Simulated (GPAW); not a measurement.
**1T-IrS2 monolayer: work function by functional and basis**

How far do functional and basis move the work function of 1T-IrS2 monolayer?

Method: GPAW, PAW setups; layer in a repeated cell with vacuum, relaxation of atoms and in-plane cell, in the first sound run; inputs show where later runs differ, in GPAW 26.7.0.

### 1. The structure

The cell holds 3 atoms: 2 S and 1 Ir. Its edges and angles: a = 3.352 Å, b = 3.352 Å, c = 20.628 Å, α = 90.0°, β = 90.0°, γ = 120.0°. Vacuum lies along c.

### 2. Relaxation

Forces are removed first; all later runs use this geometry.

run.py reads:

```python
import json
import numpy as np
from ase import Atoms
from ase.filters import FrechetCellFilter
from ase.optimize import BFGS
from gpaw import GPAW, PW

slab = Atoms(
    ['S', 'Ir', 'S'],
    positions=[
        [1.67585, 0.96755, 9.00000],
        [0.00000, 0.00000, 10.31388],
        [-0.00000, 1.93511, 11.62776]],
    cell=[[3.35171, 0.0, 0.0], [-1.67585, 2.90266, 0.0], [0.0, 0.0, 20.6278]],
    pbc=[True, True, True])

slab.calc = GPAW(mode=PW(600), xc='PBE', kpts={'size': (9, 9, 1), 'gamma': True},
                 occupations={'name': 'fermi-dirac', 'width': 0.05}, nbands='160%',
                 convergence={'density': 1e-05}, maxiter=200,
                 symmetry={'tolerance': 1e-3}, txt='slab.txt')
result = {}
# The in-plane cell is free; stress needs a cell that repeats along all three vectors
path = []
opt = BFGS(FrechetCellFilter(slab, mask=[1, 1, 0, 0, 0, 1]), maxstep=0.2)
opt.attach(lambda: path.append((slab.get_potential_energy(), slab.positions.tolist(), slab.get_forces().tolist())))
result['relaxed'] = bool(opt.run(fmax=0.02, steps=45))
result['path'] = path
result['cell'] = slab.cell.tolist()
print('in-plane lattice', slab.cell.cellpar().round(4)[[0, 1, 5]])
energy = slab.get_potential_energy()
fermi = slab.calc.get_fermi_level()
v = slab.calc.get_electrostatic_potential().mean((0, 1)) - fermi
n = slab.calc.get_pseudo_density().mean((0, 1))
L = slab.cell[2, 2]
z = np.arange(len(v)) * L / len(v)
low, high = slab.positions[:, 2].min(), slab.positions[:, 2].max()
below, above = np.interp([low - 6.8, high + 6.8], z, v)
slopes = [np.interp(x, z, np.gradient(v, z)) for x in (low - 6.8, high + 6.8)]
eps = np.array([[slab.calc.get_eigenvalues(k, s) for k in range(len(slab.calc.get_ibz_k_points()))]
                for s in range(slab.calc.get_number_of_spins())]) - fermi
top, bottom = eps[eps < 0].max(), eps[eps > 0].min()
dipole = slab.get_dipole_moment()[2]
print(f'energy {energy:.4f} eV, Fermi level {fermi:.4f} eV, dipole {dipole:.5f} e A')
print(f'potential 6.8 A off the faces, from the Fermi level: lower {below:.4f} eV, upper {above:.4f} eV')
print(f'slope of the potential there: lower {slopes[0]:.5f}, upper {slopes[1]:.5f} eV/A')
print(f'nearest levels on the mesh: {top:.4f} and {bottom:.4f} eV')
print('magnetic moment', round(slab.get_magnetic_moment(), 3))
result.update(energy=energy, fermi=fermi, dipole=dipole, below=below, above=above, slopes=slopes, edges=[top, bottom],
              z=z.tolist(), v=v.tolist(), n=n.tolist(), positions=slab.positions.tolist(),
              forces=slab.get_forces(apply_constraint=False).tolist(), moments=slab.get_magnetic_moments().tolist())
json.dump(result, open('result.json', 'w'))
```

Command:

```console
OMP_NUM_THREADS=1 OPENBLAS_NUM_THREADS=1 python run.py
```

Log:

```text
Step          Energy          fmax
BFGS:    0      -18.006280        1.660768
BFGS:    1      -18.077047        1.235868
BFGS:    2      -18.176400        0.683331
BFGS:    3      -18.196983        0.748629
BFGS:    4      -18.245614        0.663147
BFGS:    5      -18.272840        0.385310
BFGS:    6      -18.285528        0.097526
BFGS:    7      -18.286014        0.008619
in-plane lattice [  3.5625   3.5625 120.    ]
energy -18.2733 eV, Fermi level -2.7354 eV, dipole -0.00035 e A
potential 6.8 A off the faces, from the Fermi level: lower 5.8658 eV, upper 5.8673 eV
slope of the potential there: lower -0.00033, upper -0.00031 eV/A
nearest levels on the mesh: -0.0317 and 0.1061 eV
magnetic moment 0.0
```

Run time: 4.8 min. Hardware: 1 thread of Arm Neoverse V1, shared host; peak memory 0.34 GiB.

This step gave:

| Quantity | Value |
| --- | --- |
| dipole along the normal | -3.45e-4 e·Å |
| levels nearest the Fermi level on the mesh | -0.03170, 0.1061 eV from the Fermi level |

Electrostatic potential energy of an electron (without an applied field's), less the Fermi level, planar mean against z:

| z (Å) | electrostatic potential energy of an electron (without an applied field's), less the Fermi level, planar mean (eV) |
| --- | --- |
| 0 | 5.87 |
| 1 | 5.87 |
| 2 | 5.87 |
| 3 | 5.87 |
| 4 | 5.87 |
| 5 | 5.86 |
| 6 | 5.86 |
| 7 | 5.81 |
| 8 | 4.61 |
| 9 | -13.0 |
| 10 | -13.4 |
| 11 | -9.16 |
| 12 | -2.55 |
| 13 | 5.48 |
| 14 | 5.85 |
| 15 | 5.87 |
| 16 | 5.87 |
| 17 | 5.87 |
| 18 | 5.87 |
| 19 | 5.87 |
| 20 | 5.87 |

Pseudo valence density, planar mean against z:

| z (Å) | pseudo valence density, planar mean (e/Å³) |
| --- | --- |
| 6.0 | 1.4e-4 |
| 6.5 | 6.4e-4 |
| 7.0 | 0.00299 |
| 7.5 | 0.0146 |
| 8.0 | 0.0698 |
| 8.5 | 0.245 |
| 9.0 | 0.357 |
| 9.5 | 0.553 |
| 10.0 | 1.01 |
| 10.5 | 1.25 |
| 11.0 | 0.600 |
| 11.5 | 0.373 |
| 12.0 | 0.299 |
| 12.5 | 0.101 |
| 13.0 | 0.0220 |
| 13.5 | 0.00451 |
| 14.0 | 9.5e-4 |
| 14.5 | 2.1e-4 |
| 15.0 | 4.7e-5 |

The relaxation lowered the energy of the cell by 0.293 eV (energies extrapolated to zero smearing; the optimiser's log prints free energies). The largest force left on a free atom is 0.0029 eV/Å.

### 3. Plane waves, PBE

With the geometry fixed, the planar mean of the potential gives the vacuum level on each side.

This step: GPAW, PAW setups; slab in vacuum (GPAW 26.7.0).

The cell differs from the one that the last finished run ended in (c 20.628 → 20.388 Å).

run.py: that of step 2 with these lines changed.

```diff
@@ -3,4 +3,2 @@
 from ase import Atoms
-from ase.filters import FrechetCellFilter
-from ase.optimize import BFGS
 from gpaw import GPAW, PW
@@ -10,21 +8,14 @@
     positions=[
-        [1.67585, 0.96755, 9.00000],
-        [0.00000, 0.00000, 10.31388],
-        [-0.00000, 1.93511, 11.62776]],
-    cell=[[3.35171, 0.0, 0.0], [-1.67585, 2.90266, 0.0], [0.0, 0.0, 20.6278]],
-    pbc=[True, True, True])
+        [1.78125, 1.02840, 9.00000],
+        [0.00000, 0.00000, 10.19387],
+        [-0.00000, 2.05681, 11.38774]],
+    cell=[[3.56251, -0.0, 0.0], [-1.78125, 3.08522, 0.0], [0.0, 0.0, 20.3877]],
+    pbc=[True, True, False])
 
-slab.calc = GPAW(mode=PW(600), xc='PBE', kpts={'size': (9, 9, 1), 'gamma': True},
+slab.calc = GPAW(mode=PW(400), xc='PBE', kpts={'size': (9, 9, 1), 'gamma': True},
                  occupations={'name': 'fermi-dirac', 'width': 0.05}, nbands='160%',
                  convergence={'density': 1e-05}, maxiter=200,
+                 poissonsolver={'dipolelayer': 'xy'},
                  symmetry={'tolerance': 1e-3}, txt='slab.txt')
 result = {}
-# The in-plane cell is free; stress needs a cell that repeats along all three vectors
-path = []
-opt = BFGS(FrechetCellFilter(slab, mask=[1, 1, 0, 0, 0, 1]), maxstep=0.2)
-opt.attach(lambda: path.append((slab.get_potential_energy(), slab.positions.tolist(), slab.get_forces().tolist())))
-result['relaxed'] = bool(opt.run(fmax=0.02, steps=45))
-result['path'] = path
-result['cell'] = slab.cell.tolist()
-print('in-plane lattice', slab.cell.cellpar().round(4)[[0, 1, 5]])
 energy = slab.get_potential_energy()
```

Log:

```text
energy -18.2071 eV, Fermi level -2.6999 eV, dipole 0.00045 e A
potential 6.8 A off the faces, from the Fermi level: lower 5.8716 eV, upper 5.8650 eV
slope of the potential there: lower -0.00004, upper 0.00004 eV/A
nearest levels on the mesh: -0.0317 and 0.1061 eV
magnetic moment 0.0
```

Run time: 29 s. Hardware: 1 thread; peak memory 0.19 GiB.

This step gave:

```yaml
dipole_along_the_normal: 4.52e-4 e·Å
levels_nearest_the_fermi_level_on_the_mesh: -0.03166, 0.1061 eV from the Fermi level
upper_work_function: 5.865 eV
lower_work_function: 5.872 eV
```

Electrostatic potential energy of an electron (without an applied field's), less the Fermi level, planar mean against z:

| z (Å) | electrostatic potential energy of an electron (without an applied field's), less the Fermi level, planar mean (eV) |
| --- | --- |
| 0.0 | 5.87 |
| 0.5 | 5.87 |
| 1.0 | 5.87 |
| 1.5 | 5.87 |
| 2.0 | 5.87 |
| 2.5 | 5.87 |
| 3.0 | 5.87 |
| 3.5 | 5.87 |
| 4.0 | 5.87 |
| 4.5 | 5.87 |
| 5.0 | 5.87 |
| 5.5 | 5.87 |
| 6.0 | 5.87 |
| 6.5 | 5.85 |
| 7.0 | 5.79 |
| 7.5 | 5.49 |
| 8.0 | 4.03 |
| 8.5 | -2.34 |
| 9.0 | -14.6 |
| 9.5 | -9.29 |
| 10.0 | -15.4 |
| 10.5 | -13.6 |
| 11.0 | -10.0 |
| 11.5 | -13.1 |
| 12.0 | -0.0846 |
| 12.5 | 4.57 |
| 13.0 | 5.59 |
| 13.5 | 5.81 |
| 14.0 | 5.85 |
| 14.5 | 5.86 |
| 15.0 | 5.86 |
| 15.5 | 5.86 |
| 16.0 | 5.86 |
| 16.5 | 5.86 |
| 17.0 | 5.86 |
| 17.5 | 5.86 |
| 18.0 | 5.86 |
| 18.5 | 5.86 |
| 19.0 | 5.86 |
| 19.5 | 5.86 |
| 20.0 | 5.87 |

Pseudo valence density, planar mean against z:

| z (Å) | pseudo valence density, planar mean (e/Å³) |
| --- | --- |
| 5 | 1.1e-5 |
| 6 | 2.1e-4 |
| 7 | 0.00427 |
| 8 | 0.0999 |
| 9 | 0.382 |
| 10 | 1.22 |
| 11 | 0.557 |
| 12 | 0.248 |
| 13 | 0.0150 |
| 14 | 6.5e-4 |
| 15 | 3.4e-5 |

The potential is flat to 3.6e-5 eV/Å where it is read, so the vacuum is wide enough.

### 4. Self-consistent run: xc = "RPBE"

The same geometry under RPBE, to see how far the functional moves the levels against the vacuum.

run.py: that of step 3 with these lines changed.

```diff
@@ -14,3 +14,3 @@
 
-slab.calc = GPAW(mode=PW(400), xc='PBE', kpts={'size': (9, 9, 1), 'gamma': True},
+slab.calc = GPAW(mode=PW(400), xc='RPBE', kpts={'size': (9, 9, 1), 'gamma': True},
                  occupations={'name': 'fermi-dirac', 'width': 0.05}, nbands='160%',
```

Log:

```text
energy -17.0198 eV, Fermi level -2.6264 eV, dipole 0.00045 e A
potential 6.8 A off the faces, from the Fermi level: lower 5.7984 eV, upper 5.7918 eV
slope of the potential there: lower -0.00004, upper 0.00004 eV/A
nearest levels on the mesh: -0.0324 and 0.1071 eV
magnetic moment 0.0
```

Run time: 29 s. Hardware: 1 thread; peak memory 0.19 GiB.

This step gave:

```
levels nearest the Fermi level on the mesh : -0.03240, 0.1071 eV from the Fermi level
upper work function                        : 5.792 eV
lower work function                        : 5.798 eV
```

Electrostatic potential energy of an electron (without an applied field's), less the Fermi level, planar mean against z:

z (Å), electrostatic potential energy of an electron (without an applied field's), less the Fermi level, planar mean (eV) and a bar from the least value:
```
        0        5.8 ##############################
        1        5.8 ##############################
        2        5.8 ##############################
        3        5.8 ##############################
        4        5.8 ##############################
        5        5.8 ##############################
        6        5.8 ##############################
        7        5.7 ##############################
        8        4.0 ###########################
        9      -14.7 #
       10      -15.5 
       11      -10.1 ########
       12       -0.2 ######################
       13        5.5 ##############################
       14        5.8 ##############################
       15        5.8 ##############################
       16        5.8 ##############################
       17        5.8 ##############################
       18        5.8 ##############################
       19        5.8 ##############################
       20        5.8 ##############################
```

The pseudo valence density, planar mean by z:

| z (Å) | pseudo valence density, planar mean (e/Å³) |
| --- | --- |
| 5 | 1.2e-5 |
| 6 | 2.2e-4 |
| 7 | 0.00429 |
| 8 | 0.0999 |
| 9 | 0.381 |
| 10 | 1.22 |
| 11 | 0.557 |
| 12 | 0.249 |
| 13 | 0.0148 |
| 14 | 6.8e-4 |
| 15 | 3.7e-5 |

Force by atom:

| atom | x (eV/Å) | y (eV/Å) | z (eV/Å) | size |
| --- | --- | --- | --- | --- |
| S1 | 0.000 | 0.000 | -0.234 | 0.234 |
| Ir2 | 0.000 | 0.000 | 0.000 | 0.000 |
| S3 | 0.000 | 0.000 | 0.234 | 0.234 |

The upper face's work function is 5.792 eV, against 5.865 eV in the first plane-wave PBE run at this geometry.

### 5. Self-consistent run: xc = "LDA"

The same geometry under LDA, to see how far the functional moves the levels against the vacuum.

run.py: that of step 4 with these lines changed.

```diff
@@ -14,3 +14,3 @@
 
-slab.calc = GPAW(mode=PW(400), xc='RPBE', kpts={'size': (9, 9, 1), 'gamma': True},
+slab.calc = GPAW(mode=PW(400), xc='LDA', kpts={'size': (9, 9, 1), 'gamma': True},
                  occupations={'name': 'fermi-dirac', 'width': 0.05}, nbands='160%',
```

Log:

```text
energy -20.7762 eV, Fermi level -2.9068 eV, dipole 0.00045 e A
potential 6.8 A off the faces, from the Fermi level: lower 6.0728 eV, upper 6.0662 eV
slope of the potential there: lower -0.00004, upper 0.00004 eV/A
nearest levels on the mesh: -0.0302 and 0.1052 eV
magnetic moment 0.0
```

The job ended after 26 s (1 thread; peak memory 0.18 GiB).

This step gave:

```
dipole along the normal                    : 4.51e-4 e·Å
levels nearest the Fermi level on the mesh : -0.03024, 0.1052 eV from the Fermi level
upper work function                        : 6.066 eV
lower work function                        : 6.073 eV
```

The upper face's work function is 6.066 eV, against 5.865 eV in the first plane-wave PBE run at this geometry.

### 6. OptPBE vdW: xc = "optPBE-vdW"

The same geometry under optPBE-vdW, to see how far the functional moves the levels against the vacuum (the van der Waals functionals take revPBE setups).

run.py: that of step 5 with these lines changed.

```diff
@@ -14,3 +14,3 @@
 
-slab.calc = GPAW(mode=PW(400), xc='LDA', kpts={'size': (9, 9, 1), 'gamma': True},
+slab.calc = GPAW(mode=PW(400), xc='optPBE-vdW', kpts={'size': (9, 9, 1), 'gamma': True},
                  occupations={'name': 'fermi-dirac', 'width': 0.05}, nbands='160%',
```

Log:

```text
energy -45.4094 eV, Fermi level -2.8996 eV, dipole 0.00045 e A
potential 6.8 A off the faces, from the Fermi level: lower 6.1154 eV, upper 6.1087 eV
slope of the potential there: lower -0.00004, upper 0.00004 eV/A
nearest levels on the mesh: -0.0304 and 0.0989 eV
magnetic moment 0.0
```

Wall time 39 s (1 thread); peak memory 0.35 GiB.

Numbers from this step:

```
dipole along the normal                    : 4.52e-4 e·Å
levels nearest the Fermi level on the mesh : -0.03037, 0.09886 eV from the Fermi level
upper work function                        : 6.109 eV
lower work function                        : 6.115 eV
```

The upper face's work function is 6.109 eV, against 5.865 eV in the first plane-wave PBE run at this geometry.

### 7. Self-consistent run: xc = "vdW-DF2"

The same geometry under vdW-DF2, to see how far the functional moves the levels against the vacuum (the van der Waals functionals take revPBE setups).

run.py: that of step 6 with these lines changed.

```diff
@@ -14,3 +14,3 @@
 
-slab.calc = GPAW(mode=PW(400), xc='optPBE-vdW', kpts={'size': (9, 9, 1), 'gamma': True},
+slab.calc = GPAW(mode=PW(400), xc='vdW-DF2', kpts={'size': (9, 9, 1), 'gamma': True},
                  occupations={'name': 'fermi-dirac', 'width': 0.05}, nbands='160%',
```

Log:

```text
energy -228.0342 eV, Fermi level -2.9994 eV, dipole 0.00045 e A
potential 6.8 A off the faces, from the Fermi level: lower 6.2627 eV, upper 6.2561 eV
slope of the potential there: lower -0.00004, upper 0.00004 eV/A
nearest levels on the mesh: -0.0248 and 0.0858 eV
magnetic moment 0.0
```

Elapsed: 37 s, on 1 thread; peak memory 0.35 GiB.

This step gave:

| Quantity | Value |
| --- | --- |
| levels nearest the Fermi level on the mesh | -0.02479, 0.08577 eV from the Fermi level |
| upper work function | 6.256 eV |
| lower work function | 6.263 eV |

Table of electrostatic potential energy of an electron (without an applied field's), less the Fermi level, planar mean by z:

| z (Å) | electrostatic potential energy of an electron (without an applied field's), less the Fermi level, planar mean (eV) |
| --- | --- |
| 0.0 | 6.26 |
| 0.5 | 6.26 |
| 1.0 | 6.26 |
| 1.5 | 6.26 |
| 2.0 | 6.26 |
| 2.5 | 6.26 |
| 3.0 | 6.26 |
| 3.5 | 6.26 |
| 4.0 | 6.26 |
| 4.5 | 6.26 |
| 5.0 | 6.26 |
| 5.5 | 6.26 |
| 6.0 | 6.26 |
| 6.5 | 6.24 |
| 7.0 | 6.16 |
| 7.5 | 5.81 |
| 8.0 | 4.26 |
| 8.5 | -2.21 |
| 9.0 | -14.6 |
| 9.5 | -9.37 |
| 10.0 | -15.6 |
| 10.5 | -13.8 |
| 11.0 | -10.1 |
| 11.5 | -13.1 |
| 12.0 | 0.0638 |
| 12.5 | 4.83 |
| 13.0 | 5.94 |
| 13.5 | 6.18 |
| 14.0 | 6.24 |
| 14.5 | 6.25 |
| 15.0 | 6.25 |
| 15.5 | 6.26 |
| 16.0 | 6.26 |
| 16.5 | 6.26 |
| 17.0 | 6.26 |
| 17.5 | 6.26 |
| 18.0 | 6.26 |
| 18.5 | 6.26 |
| 19.0 | 6.26 |
| 19.5 | 6.26 |
| 20.0 | 6.26 |

The upper face's work function is 6.256 eV, against 5.865 eV in the first plane-wave PBE run at this geometry.

### 8. Self-consistent run: xc = "revPBE"

The same geometry under revPBE, to see how far the functional moves the levels against the vacuum.

run.py: that of step 7 with these lines changed.

```diff
@@ -14,3 +14,3 @@
 
-slab.calc = GPAW(mode=PW(400), xc='vdW-DF2', kpts={'size': (9, 9, 1), 'gamma': True},
+slab.calc = GPAW(mode=PW(400), xc='revPBE', kpts={'size': (9, 9, 1), 'gamma': True},
                  occupations={'name': 'fermi-dirac', 'width': 0.05}, nbands='160%',
```

Log:

```text
energy -17.1920 eV, Fermi level -2.6242 eV, dipole 0.00045 e A
potential 6.8 A off the faces, from the Fermi level: lower 5.7893 eV, upper 5.7827 eV
slope of the potential there: lower -0.00004, upper 0.00004 eV/A
nearest levels on the mesh: -0.0327 and 0.1078 eV
magnetic moment 0.0
```

The job ended after 29 s (1 thread; peak memory 0.19 GiB).

This step gave:

| Item | Value |
| --- | --- |
| levels nearest the Fermi level on the mesh | -0.03274, 0.1078 eV from the Fermi level |
| upper work function | 5.783 eV |
| lower work function | 5.789 eV |

The electrostatic potential energy of an electron (without an applied field's), less the Fermi level, planar mean by z:

| z (Å) | electrostatic potential energy of an electron (without an applied field's), less the Fermi level, planar mean (eV) |
| --- | --- |
| 0.0 | 5.79 |
| 0.5 | 5.79 |
| 1.0 | 5.79 |
| 1.5 | 5.79 |
| 2.0 | 5.79 |
| 2.5 | 5.79 |
| 3.0 | 5.79 |
| 3.5 | 5.79 |
| 4.0 | 5.79 |
| 4.5 | 5.79 |
| 5.0 | 5.79 |
| 5.5 | 5.79 |
| 6.0 | 5.78 |
| 6.5 | 5.77 |
| 7.0 | 5.71 |
| 7.5 | 5.41 |
| 8.0 | 3.96 |
| 8.5 | -2.40 |
| 9.0 | -14.7 |
| 9.5 | -9.34 |
| 10.0 | -15.5 |
| 10.5 | -13.6 |
| 11.0 | -10.1 |
| 11.5 | -13.2 |
| 12.0 | -0.142 |
| 12.5 | 4.50 |
| 13.0 | 5.51 |
| 13.5 | 5.72 |
| 14.0 | 5.77 |
| 14.5 | 5.78 |
| 15.0 | 5.78 |
| 15.5 | 5.78 |
| 16.0 | 5.78 |
| 16.5 | 5.78 |
| 17.0 | 5.78 |
| 17.5 | 5.78 |
| 18.0 | 5.78 |
| 18.5 | 5.78 |
| 19.0 | 5.78 |
| 19.5 | 5.78 |
| 20.0 | 5.78 |

The upper face's work function is 5.783 eV, against 5.865 eV in the first plane-wave PBE run at this geometry.

(Part 1 of 2 ends here.)

[Logs are printed without paths, hosts, clocks, repeated set-up lines and the standing remarks that a program may print on its own settings, such as how far it seeks lower states.]

[Hosts, paths, dates, database ids (printed as entryN), source tags and the programs' standing remarks are cut or masked in the printed files.]
